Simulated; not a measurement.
# ZrB2/GaN/TaC: conductance for both polarities, part 5 of 6

Aim: does the conductance of ZrB2/GaN/TaC change when the barrier's polarity is reversed? The lower electrode is ZrB2 AlB2(0001), the upper one TaC rock salt(111); the barrier is GaN zinc blende(111) (whole bilayers). In the first transport cell, after relaxation, the nearest pair of electrode and barrier is Zr–N at 2.52 Å, at a slant, at the lower face and C–Ga at 2.50 Å, at a slant, at the upper one. All share a net of side 3.217 Å, which strains the lower electrode by +1.2 %, the upper one by +1.6 % and the barrier by +0.0 %, against typed lattice constants near PBE's. The first steps treat the bulk electrodes alone.

PBE DFT, plane waves, PAW files (the session's first sound run).

So far, transmission at the Fermi level (a spin, zone mean): step 5 (the open system: T(E), polarity N face on the lower electrode, gap between the …) 0.0318; step 6 (conductance on a fine mesh, polarity N face on the lower electrode, gap between …) 0.0184. Also channels of the lower lead: step 5 0.340; step 6 0.288.

## (8) The open system: T(E), polarity Ga face on the lower electrode, gap between the electrodes 13.35 Å

This step: PBE DFT, plane waves, PAW files; ballistic transmission by layer matching between semi-infinite leads.

System of this step: ZrB2/GaN/TaC. The cell holds 45 atoms: 8 Zr, 14 B, 4 Ga, 4 N, 8 C and 7 Ta. Cell: a = 3.217 Å, b = 3.217 Å, c = 69.427 Å, α = 90.0°, β = 90.0°, γ = 120.0°. Regions: left electrode, 22 atoms (8 Zr and 14 B); barrier, 8 atoms (4 Ga and 4 N); right electrode, 15 atoms (8 C and 7 Ta). Vacuum lies along c.

A wide window again for the changed junction, to set beside the first polarity.

File input.yaml:

```yaml
crystal:
  lattice:
    - [3.217, 0.0, 0.0]
    - [-1.6085, 2.786003724, 0.0]
    - [0.0, 0.0, 69.4268033795]
  atoms:
    - { symbol: Zr, position: [0.0, 0.0, 0.1008256129] }
    - { symbol: B, position: [0.33333333, 0.66666667, 0.1261441877] }
    - { symbol: B, position: [0.66666667, 0.33333333, 0.1261441877] }
    - { symbol: Zr, position: [0.0, 0.0, 0.1514627625] }
    - { symbol: B, position: [0.33333333, 0.66666667, 0.1767813373] }
    - { symbol: B, position: [0.66666667, 0.33333333, 0.1767813373] }
    - { symbol: Zr, position: [0.0, 0.0, 0.2020999122] }
    - { symbol: B, position: [0.33333333, 0.66666667, 0.227418487] }
    - { symbol: B, position: [0.66666667, 0.33333333, 0.227418487] }
    - { symbol: Zr, position: [0.0, 0.0, 0.2527370618] }
    - { symbol: B, position: [0.33333333, 0.66666667, 0.2780556366] }
    - { symbol: B, position: [0.66666667, 0.33333333, 0.2780556366] }
    - { symbol: Zr, position: [0.0, 0.0, 0.3033742114] }
    - { symbol: B, position: [0.33333333, 0.66666667, 0.3286927863] }
    - { symbol: B, position: [0.66666667, 0.33333333, 0.3286927863] }
    - { symbol: Zr, position: [0.0, 0.0, 0.3540113611] }
    - { symbol: B, position: [0.33333333, 0.66666667, 0.3793299359] }
    - { symbol: B, position: [0.66666667, 0.33333333, 0.3793299359] }
    - { symbol: Zr, position: [0.0, 0.0, 0.4046485107] }
    - { symbol: B, position: [0.33333333, 0.66666667, 0.4299670855] }
    - { symbol: B, position: [0.66666667, 0.33333333, 0.4299670855] }
    - { symbol: Zr, position: [0.0, 0.0, 0.4545663457] }
    - { symbol: Ga, position: [0.33333333, 0.66666667, 0.4873359304] }
    - { symbol: "N", position: [0.0, 0.0, 0.4968716722] }
    - { symbol: Ga, position: [0.0, 0.0, 0.5258210914] }
    - { symbol: "N", position: [0.66666667, 0.33333333, 0.5344666225] }
    - { symbol: Ga, position: [0.66666667, 0.33333333, 0.5637443031] }
    - { symbol: "N", position: [0.33333333, 0.66666667, 0.5719714979] }
    - { symbol: Ga, position: [0.33333333, 0.66666667, 0.6023565176] }
    - { symbol: "N", position: [0.0, 0.0, 0.6073465725] }
    - { symbol: C, position: [0.33333333, 0.66666667, 0.6468595998] }
    - { symbol: Ta, position: [0.66666667, 0.33333333, 0.6600214789] }
    - { symbol: C, position: [0.0, 0.0, 0.6784178564] }
    - { symbol: Ta, position: [0.33333333, 0.66666667, 0.696814234] }
    - { symbol: C, position: [0.66666667, 0.33333333, 0.7152106116] }
    - { symbol: Ta, position: [0.0, 0.0, 0.7336069891] }
    - { symbol: C, position: [0.33333333, 0.66666667, 0.7520033667] }
    - { symbol: Ta, position: [0.66666667, 0.33333333, 0.7703997442] }
    - { symbol: C, position: [0.0, 0.0, 0.7887961218] }
    - { symbol: Ta, position: [0.33333333, 0.66666667, 0.8071924993] }
    - { symbol: C, position: [0.66666667, 0.33333333, 0.8255888769] }
    - { symbol: Ta, position: [0.0, 0.0, 0.8439852545] }
    - { symbol: C, position: [0.33333333, 0.66666667, 0.862381632] }
    - { symbol: Ta, position: [0.66666667, 0.33333333, 0.8807780096] }
    - { symbol: C, position: [0.0, 0.0, 0.8991743871] }
kpoints:
  mp_grid: { grid: [12, 12, 1] }
scf:
  occupations: { method: fermi_dirac, width: 0.1 }
  max_iter: 150
hamiltonian:
  xc: pbe
output:
  transmission:
    kmesh: [12, 12]
    e_range: [-2, 3]
    de: 0.1
    leads: [[9, 12], [37, 39]]
  dos: { projected: true, e_range: [-6, 5], de: 0.05 }
  write_potential: true
  write_density: true
  volumetric_format: npy
```

Launch:

```
$ dft run input.yaml --threads 4 --pin off --max-ram 12288MiB --backend cpu --events-out ev --progress --plain --runs-dir out
```

Numbers of over 12 decimals in the logs are rounded to 6 here.

Output:

```text
[...]
Crystal: 45 atoms, lattice volume = 622.243 Å³
Basis set: ecut = 420 eV, 12365 PW (Γ)
Bands: 212, of which v1, the nominal top of the filled ones, is band 167 counted from 1 (166 counted from 0)
Symmetry: 6 space group operations
[...]
k-points: 19 of 144 (time reversal used)
[...]
SCF iter   1: F=—  HF=-123879.475313 eV  |F-HF|=—  |Δ(HF+E_count)|=         —  Δρ=1.46e-2  dr2=7.73e1  ethr=1.77e-3  ⟨swp⟩=7.1  Hψ=18265  notcnv=0  defer=140
[...]
SCF iter  14: F=-123878.867030 eV  HF=-123878.867030 eV  |F-HF|=2.03e-8  |Δ(HF+E_count)|=   6.85e-9  Δρ=8.42e-7  dr2=2.46e-8  ethr=3.00e-11  ⟨swp⟩=17.1  Hψ=12714  notcnv=0
SCF 1 converged in 14 iterations: F = -123878.867030 eV  dr2 = 2.46e-8
[...]
transmission: 118 of 1178 steps passed
transmission: 236 of 1178 steps passed
[...]
transmission: 1178 of 1178 steps passed
[...]
SCF converged after 14 iterations
Free energy (F): -123878.867030 eV
[...]
Internal energy: -123878.422650 eV  (E = F + TS)
E sigma→0 (E₀):  -123878.644840 eV
Entropy (-TS):   -0.444380 eV (-9.875 meV/atom)
Fermi energy:    11.343850 eV
[...]
--- Band table (eV; the first three rows and the last of 19) ---
  k-point 0: bands = [... 163 lower, 11.5205, 11.5205, 11.5446, 11.5792, 11.5792, 11.6199, 11.6199, 11.7263, ... 41 higher]
  k-point 1: bands = [... 163 lower, 11.3959, 11.5433, 11.6017, 11.6410, 11.7125, 11.7726, 11.8364, 11.9273, ... 41 higher]
  k-point 2: bands = [... 163 lower, 10.8610, 11.0448, 11.0787, 11.1993, 11.3638, 11.4991, 11.7459, 11.9931, ... 41 higher]
  k-point 18: bands = [... 163 lower, 11.1412, 11.4117, 11.4118, 11.4132, 12.0316, 12.0487, 12.0534, 12.5919, ... 41 higher]
--- Transmission ---
  basis      : 85 plane waves across, 62 finite elements along
  points     : 19, standing for a mesh of 12 x 12
[...]
channels       : 3.402778e-1 a spin
[...]
slowest decay  : 0.0970 /Å at (0.2500, 0.1667)
[...]
channels       : 1.291667e0 a spin
[...]
slowest decay  : 0.2370 /Å at (0.3333, 0.3333)
  junction   : crystal 0 to crystal 1, 19.12 to 53.59 Å
    transmission   : 1.933862e-2 a spin
[...]
```

It took 3.7 min on 4 threads of Arm Neoverse V2, shared host; peak memory 4.6 GiB.

Numbers from this step:

| Property | Result |
| --- | --- |
| free energy | -123878.8670 eV |
| Fermi energy | 11.34 eV |
| transmission at the Fermi level (a spin, zone mean) | 0.01934 |
| channels of the lower lead | 0.3403 |
| channels of the upper lead | 1.292 |
| potential step in the lower lead | 39.4 meV |
| potential step in the upper lead | 81.7 meV |

One spin. Transmission, zone mean against energy, zero at the Fermi level:

```csv
energy (eV),"transmission, zone mean"
-2.00,0.0193
-1.90,0.0583
-1.70,0.0590
-1.60,0.0307
-1.50,0.0618
-1.30,0.0303
-1.20,0.0471
-1.10,0.0413
-0.90,0.0518
-0.80,0.0264
-0.60,0.0131
-0.50,0.0147
-0.40,0.0284
-0.20,0.0149
-0.10,0.0163
0.00,0.0193
0.20,0.0292
0.30,0.00662
0.40,0.00493
0.60,0.00231
0.70,0.00163
0.80,0.00115
1.00,6.4e-4
1.10,5.8e-4
1.20,0.00308
1.40,7.4e-4
1.50,9.6e-4
1.60,9.4e-4
1.80,0.00138
1.90,0.00170
2.10,7.6e-4
2.20,5.0e-4
2.30,3.0e-4
2.50,3.1e-4
2.60,3.9e-4
2.70,8.1e-4
2.90,0.00600
3.00,0.00192
```

One spin. The open channels, zone mean by energy, zero at the Fermi level:

```csv
energy (eV),lower lead,upper lead
-2.00,0.729,0.333
-1.80,0.854,0.521
-1.70,0.812,0.562
-1.50,0.854,0.583
-1.30,0.604,0.861
-1.10,0.646,0.986
-1.00,0.632,0.979
-0.80,0.632,0.965
-0.60,0.174,1.17
-0.40,0.257,1.24
-0.30,0.257,1.25
-0.10,0.340,1.25
0.00,0.340,1.29
0.10,0.340,1.38
0.20,0.354,1.46
0.40,0.688,1.33
0.60,0.688,1.58
0.80,0.785,1.68
0.90,1.03,1.76
1.10,1.12,2.01
1.30,1.41,1.85
1.40,1.37,1.76
1.60,1.69,1.93
1.80,1.65,2.10
2.00,1.98,2.39
2.10,1.81,2.35
2.30,1.81,2.39
2.50,2.01,2.39
2.70,2.06,2.37
2.80,2.01,2.23
3.00,2.03,2.56
```

Transmission over k1 and k2. At 0.0000 eV from the Fermi level; zeros and values more than six decades under the largest are shown at that floor.

log10 of the mean of each cell; the least values stand at a floor. Values, 12 rows by 12 columns:
```
-6.2 -6.2 -6.2 -6.2 -6.2 -6.2 -6.2 -6.2 -3.6 -6.2 -6.2 -3.6
-3.4 -6.2 -6.2 -6.2 -1.9 -6.2 -6.2 -6.2 -3.4 -6.2 -6.2 -6.2
-6.2 -6.2 -6.2 -6.2 -6.2 -6.2 -6.2 -6.2 -6.2 -6.2 -6.2 -6.2
-3.4 -6.2 -1.9 -6.2 -6.2 -0.9 -6.2 -6.2 -1.9 -6.2 -3.4 -3.6
-6.2 -6.2 -6.2 -6.2 -0.9 -0.7 -0.7 -0.9 -6.2 -6.2 -6.2 -6.2
-6.2 -6.2 -6.2 -6.2 -6.2 -0.7 -0.2 -0.7 -6.2 -6.2 -6.2 -6.2
-6.2 -6.2 -6.2 -6.2 -6.2 -0.9 -0.7 -0.7 -0.9 -6.2 -6.2 -6.2
-3.4 -3.6 -3.4 -6.2 -1.9 -6.2 -6.2 -0.9 -6.2 -6.2 -1.9 -6.2
-6.2 -6.2 -6.2 -6.2 -6.2 -6.2 -6.2 -6.2 -6.2 -6.2 -6.2 -6.2
-3.4 -6.2 -6.2 -6.2 -3.4 -6.2 -6.2 -6.2 -1.9 -6.2 -6.2 -6.2
-6.2 -3.6 -6.2 -6.2 -3.6 -6.2 -6.2 -6.2 -6.2 -6.2 -6.2 -6.2
-6.2 -6.2 -3.4 -6.2 -3.4 -6.2 -6.2 -6.2 -3.4 -6.2 -3.4 -6.2
```
Columns: k1 (b1) from -0.5 to 0.417; rows upwards: k2 (b2) from -0.5 to 0.417.

Open channels of the lower lead over k1 and k2. At 0.0000 eV from the Fermi level.

Ten even steps from '0' (0.00) to '9' (2.00):
```
000000005005
500090005000
000000000000
509009009055
000095590000
000005550000
000009559000
555090090090
000000000000
500050009000
050050000000
005050005050
```
Columns: k1 (b1) from -0.5 to 0.417; rows upwards: k2 (b2) from -0.5 to 0.417.

Open channels of the upper lead over k1 and k2. At 0.0000 eV from the Fermi level.

Values, 12 rows by 12 columns:
```
1.00 1.00 1.00 2.00 2.00 1.00 1.00 1.00 1.00 1.00 1.00 1.00
1.00 1.00 1.00 2.00 1.00 2.00 1.00 1.00 1.00 1.00 0.00 1.00
2.00 2.00 2.00 1.00 1.00 1.00 1.00 2.00 2.00 2.00 1.00 1.00
1.00 2.00 1.00 1.00 2.00 1.00 2.00 1.00 1.00 2.00 1.00 1.00
1.00 1.00 2.00 1.00 1.00 2.00 2.00 1.00 1.00 2.00 1.00 1.00
1.00 1.00 1.00 1.00 2.00 2.00 3.00 2.00 2.00 1.00 1.00 1.00
1.00 1.00 1.00 2.00 1.00 1.00 2.00 2.00 1.00 1.00 2.00 1.00
1.00 1.00 1.00 2.00 1.00 1.00 2.00 1.00 2.00 1.00 1.00 2.00
2.00 1.00 1.00 2.00 2.00 2.00 1.00 1.00 1.00 1.00 2.00 2.00
1.00 1.00 0.00 1.00 1.00 1.00 1.00 2.00 1.00 2.00 1.00 1.00
1.00 1.00 1.00 1.00 1.00 1.00 1.00 1.00 2.00 2.00 1.00 1.00
1.00 1.00 1.00 2.00 1.00 1.00 1.00 1.00 1.00 2.00 1.00 1.00
```
Columns: k1 (b1) from -0.5 to 0.417; rows upwards: k2 (b2) from -0.5 to 0.417.

Projected DOS an atom over height of the atomic layer and energy from the Fermi level. Layers: Zr B2 Zr B2 Zr B2 Zr B2 Zr B2 Zr B2 Zr B2 Zr Ga N Ga N Ga N GaN C Ta C Ta C Ta C Ta C Ta C Ta C Ta C; projections on atoms miss part of the total, and the computed bands can run out at the top of the range; a column is the mean of 3 neighbouring layers, the last of those left over.

Values in states/eV, 22 rows by 13 columns, each cell a mean:
```
0.48 0.29 0.51 0.30 0.44 0.12 0.08 0.36 0.14 0.13 0.10 0.26 0.11
0.90 0.53 0.83 0.50 0.73 0.20 0.14 0.65 0.37 0.38 0.31 1.25 0.36
0.68 0.52 0.92 0.53 0.74 0.25 0.15 0.45 0.65 1.18 0.66 0.72 0.19
0.71 0.46 0.71 0.45 0.72 0.13 0.06 0.47 0.69 1.10 0.76 0.99 0.27
0.83 0.43 0.68 0.43 0.77 0.10 0.03 0.40 0.66 1.01 0.66 0.99 0.27
0.94 0.43 0.68 0.43 0.67 0.10 0.01 0.23 0.52 0.92 0.55 0.69 0.32
0.72 0.38 0.60 0.38 0.71 0.15 0.02 0.16 0.38 0.75 0.43 0.45 0.31
0.60 0.31 0.47 0.32 0.50 0.06 0.01 0.15 0.43 0.51 0.41 0.41 0.44
0.47 0.21 0.36 0.20 0.26 0.02 0.01 0.14 0.34 0.46 0.36 0.34 0.50
0.63 0.11 0.17 0.10 0.29 0.05 0.10 0.28 0.25 0.39 0.25 0.30 0.72
0.75 0.08 0.11 0.08 0.25 0.07 0.23 0.83 0.29 0.38 0.28 0.43 1.38
0.30 0.15 0.23 0.15 0.51 0.30 0.23 1.13 0.35 0.29 0.24 0.43 1.30
0.48 0.21 0.34 0.22 0.53 0.25 0.45 0.56 0.26 0.26 0.21 0.37 0.97
0.61 0.32 0.46 0.33 0.61 0.33 0.93 0.39 0.13 0.14 0.14 0.21 0.58
0.60 0.53 0.65 0.54 0.60 0.39 0.80 0.33 0.14 0.15 0.19 0.27 0.50
0.46 0.53 0.59 0.55 0.52 0.48 0.74 0.65 0.25 0.21 0.23 0.35 0.60
0.67 0.84 0.85 0.81 0.64 0.52 0.71 0.37 0.30 0.29 0.32 0.31 0.14
0.41 0.45 0.45 0.44 0.41 0.48 0.45 0.57 0.73 0.52 0.54 0.82 0.22
0.35 0.39 0.36 0.40 0.37 0.56 0.48 0.47 1.24 0.98 0.93 1.10 0.11
0.31 0.44 0.38 0.44 0.31 0.19 0.19 0.27 1.31 1.65 1.65 0.91 0.09
0.21 0.24 0.23 0.24 0.21 0.18 0.32 0.24 0.53 0.52 0.59 0.55 0.11
0.17 0.23 0.21 0.22 0.16 0.16 0.37 0.27 0.40 0.34 0.37 0.34 0.07
```
Columns: height of the atomic layer (Å) from 8.76 to 62.4 (not evenly spaced); rows upwards: energy from the Fermi level (eV) from -6 to 5.

At the Fermi level the transmission is 0.019, as a zone mean for one spin on this coarse mesh. At the Fermi level the layers of this cell's barrier hold from 0.034 to 1.6 states an eV and atom. In the worse lead the potential repeats within 82 meV, which the program flags as too much for a lead, so G carries that doubt.

## (9) Conductance on a fine mesh, polarity Ga face on the lower electrode, gap between the electrodes 13.35 Å

The conductance of the changed junction, on the mesh and energies of the first conductance run.

Changes to input.yaml since step 8:

```diff
@@ -60,9 +60,5 @@
   transmission:
-    kmesh: [12, 12]
-    e_range: [-2, 3]
-    de: 0.1
+    kmesh: [30, 30]
+    e_range: [-0.26, 0.27]
+    de: 0.0375
     leads: [[9, 12], [37, 39]]
-  dos: { projected: true, e_range: [-6, 5], de: 0.05 }
-  write_potential: true
-  write_density: true
-  volumetric_format: npy
```

Output:

```text
[...]
Crystal: 45 atoms, lattice volume = 622.243 Å³
Basis set: ecut = 420 eV, 12365 PW (Γ)
Bands: 212, of which v1, the nominal top of the filled ones, is band 167 counted from 1 (166 counted from 0)
Symmetry: 6 space group operations
[...]
k-points: 19 of 144 (time reversal used)
[...]
SCF iter   1: F=—  HF=-123879.475313 eV  |F-HF|=—  |Δ(HF+E_count)|=         —  Δρ=1.46e-2  dr2=7.73e1  ethr=1.77e-3  ⟨swp⟩=7.1  Hψ=18265  notcnv=0  defer=140
[...]
SCF iter  14: F=-123878.867030 eV  HF=-123878.867030 eV  |F-HF|=2.03e-8  |Δ(HF+E_count)|=   6.85e-9  Δρ=8.42e-7  dr2=2.46e-8  ethr=3.00e-11  ⟨swp⟩=17.1  Hψ=12714  notcnv=0
SCF 1 converged in 14 iterations: F = -123878.867030 eV  dr2 = 2.46e-8
[...]
transmission: 549 of 5460 steps passed
transmission: 1093 of 5460 steps passed
[...]
transmission: 5460 of 5460 steps passed
SCF converged after 14 iterations
Free energy (F): -123878.867030 eV
[...]
Internal energy: -123878.422650 eV  (E = F + TS)
E sigma→0 (E₀):  -123878.644840 eV
Entropy (-TS):   -0.444380 eV (-9.875 meV/atom)
Fermi energy:    11.343850 eV
[...]
--- Band table (eV; the first three rows and the last of 19) ---
  k-point 0: bands = [... 163 lower, 11.5205, 11.5205, 11.5446, 11.5792, 11.5792, 11.6199, 11.6199, 11.7263, ... 41 higher]
  k-point 1: bands = [... 163 lower, 11.3959, 11.5433, 11.6017, 11.6410, 11.7125, 11.7726, 11.8364, 11.9273, ... 41 higher]
  k-point 2: bands = [... 163 lower, 10.8610, 11.0448, 11.0787, 11.1993, 11.3638, 11.4991, 11.7459, 11.9931, ... 41 higher]
  k-point 18: bands = [... 163 lower, 11.1412, 11.4117, 11.4118, 11.4132, 12.0316, 12.0487, 12.0534, 12.5919, ... 41 higher]
--- Transmission ---
  basis      : 85 plane waves across, 60 finite elements along
  points     : 91, standing for a mesh of 30 x 30
[...]
filled         : 48.7 meV under the level at which it is neutral
    channels       : 2.877778e-1 a spin
[...]
slowest decay  : 0.0223 /Å at (0.3000, 0.1667)
[...]
filled         : 8.7 meV under the level at which it is neutral
    channels       : 1.313333e0 a spin
[...]
slowest decay  : 0.2364 /Å at (0.3333, 0.3333)
  junction   : crystal 0 to crystal 1, 19.12 to 53.59 Å
    transmission   : 1.324067e-2 a spin
[...]
resistance     : 7.7495e-2 Ω µm² beyond half of each lead's own
```

Wall time 3.4 min (4 threads); peak memory 3.9 GiB; 13 min of CPU time.

Numbers from this step:

- transmission at the Fermi level (a spin, zone mean): 0.01324
- channels of the lower lead: 0.2878
- channels of the upper lead: 1.313
- ballistic conductance of the lower lead: 2.58e14 S/m²
- junction conductance: 1.25e13 S/m²
- error estimates by source, in the log's order: 0.8, 5, 27.7, 109.8, 21.3 %
- resistance-area product beyond the leads: 0.07749 Ω um²

One spin. Transmission, zone mean against energy, zero at the Fermi level:

```csv
energy (eV),"transmission, zone mean"
-0.260,0.0148
-0.223,0.0132
-0.185,0.0123
-0.147,0.0192
-0.110,0.0139
-0.072,0.0132
-0.035,0.0108
0.003,0.0132
0.040,0.0168
0.077,0.0177
0.115,0.0169
0.152,0.0184
0.190,0.0192
0.228,0.0178
0.265,0.0127
```

One spin. Open channels, zone mean against energy, zero at the Fermi level:

```csv
energy (eV),lower lead,upper lead
-0.260,0.201,1.23
-0.223,0.181,1.23
-0.185,0.214,1.25
-0.147,0.254,1.27
-0.110,0.288,1.25
-0.072,0.288,1.26
-0.035,0.288,1.28
0.003,0.288,1.31
0.040,0.308,1.34
0.077,0.348,1.35
0.115,0.401,1.37
0.152,0.403,1.41
0.190,0.417,1.39
0.228,0.443,1.39
0.265,0.443,1.39
```

Transmission over k1 and k2. At 0.0025 eV from the Fermi level; zeros and values more than six decades under the largest are shown at that floor.

log10 of the mean of each cell; the least values stand at a floor. Values, 12 rows by 16 columns:
```
-6.2 -6.2 -6.2 -3.4 -2.3 -2.3 -6.2 -6.2 -6.2 -6.2 -3.8 -3.4 -6.2 -3.6 -3.5 -4.5
-4.1 -6.2 -6.2 -6.2 -2.4 -1.8 -6.2 -6.2 -6.2 -6.2 -3.8 -3.4 -6.2 -6.2 -4.6 -3.3
-3.1 -3.0 -6.2 -6.2 -6.2 -2.6 -2.7 -6.2 -6.2 -6.2 -6.2 -2.8 -6.2 -6.2 -6.2 -6.2
-3.1 -2.0 -1.8 -2.5 -6.2 -6.2 -1.6 -6.2 -6.2 -6.2 -2.1 -1.7 -2.8 -3.4 -3.5 -3.3
-6.2 -6.2 -6.2 -2.6 -2.0 -1.7 -1.0 -0.8 -1.0 -1.4 -2.1 -3.1 -6.2 -6.2 -6.2 -6.2
-6.2 -6.2 -6.2 -6.2 -6.2 -2.4 -0.8 -0.6 -0.5 -0.8 -1.8 -6.2 -6.2 -6.2 -6.2 -6.2
-6.2 -6.2 -6.2 -6.2 -6.2 -6.2 -1.6 -0.8 -0.6 -0.6 -1.2 -1.9 -6.2 -6.2 -6.2 -6.2
-3.7 -3.8 -3.6 -4.5 -2.6 -2.0 -1.8 -6.2 -1.3 -1.1 -2.1 -1.9 -2.7 -2.2 -2.3 -6.2
-3.7 -3.8 -3.6 -3.3 -2.2 -1.9 -6.2 -6.2 -6.2 -1.7 -2.1 -6.2 -6.2 -2.8 -1.8 -2.4
-3.6 -4.6 -6.2 -6.2 -3.6 -3.3 -6.2 -6.2 -6.2 -6.2 -2.3 -2.7 -6.2 -6.2 -6.2 -3.4
-3.9 -3.6 -4.1 -6.2 -4.1 -3.4 -6.2 -6.2 -6.2 -6.2 -2.4 -1.7 -3.3 -6.2 -6.2 -6.2
-6.2 -4.5 -3.4 -3.9 -4.0 -3.3 -6.2 -6.2 -6.2 -6.2 -4.3 -2.7 -2.9 -4.0 -6.2 -6.2
```
Columns: k1 (b1) from -0.5 to 0.467; rows upwards: k2 (b2) from -0.5 to 0.467.

G = 1.3e13 S/m² (1/G = 0.0799 Ω µm²), 1.2 times the step before of this kind, a change inside the error estimates. The largest error estimate is 110 %, from the leads' potential steps. In the worse lead the potential repeats within 82 meV, which the program flags as too much for a lead, so G carries that doubt.

## (10) Electroresistance

This step: Tunnel electroresistance (G_up - G_down) / G_down from the conductances of both polarities, PBE DFT, plane waves, PAW files.

No new run: the two polarities are divided.

Numbers from this step:

```yaml
conductance_first_polarity_s_m2: 1.06e13
conductance_second_polarity_s_m2: 1.25e13
electroresistance: -15 %
```

The two conductances carry error estimates of up to 89 % and 110 %, which the ratio inherits.

(Continued in part 6 of 6.)

[Logs are printed without paths, hosts, clocks, repeated set-up lines and the standing remarks that a program may print on its own settings, such as how far it seeks lower states.]

[Hosts, paths, dates, database ids (printed as entryN), source tags and the programs' standing remarks are cut or masked in the printed files.]
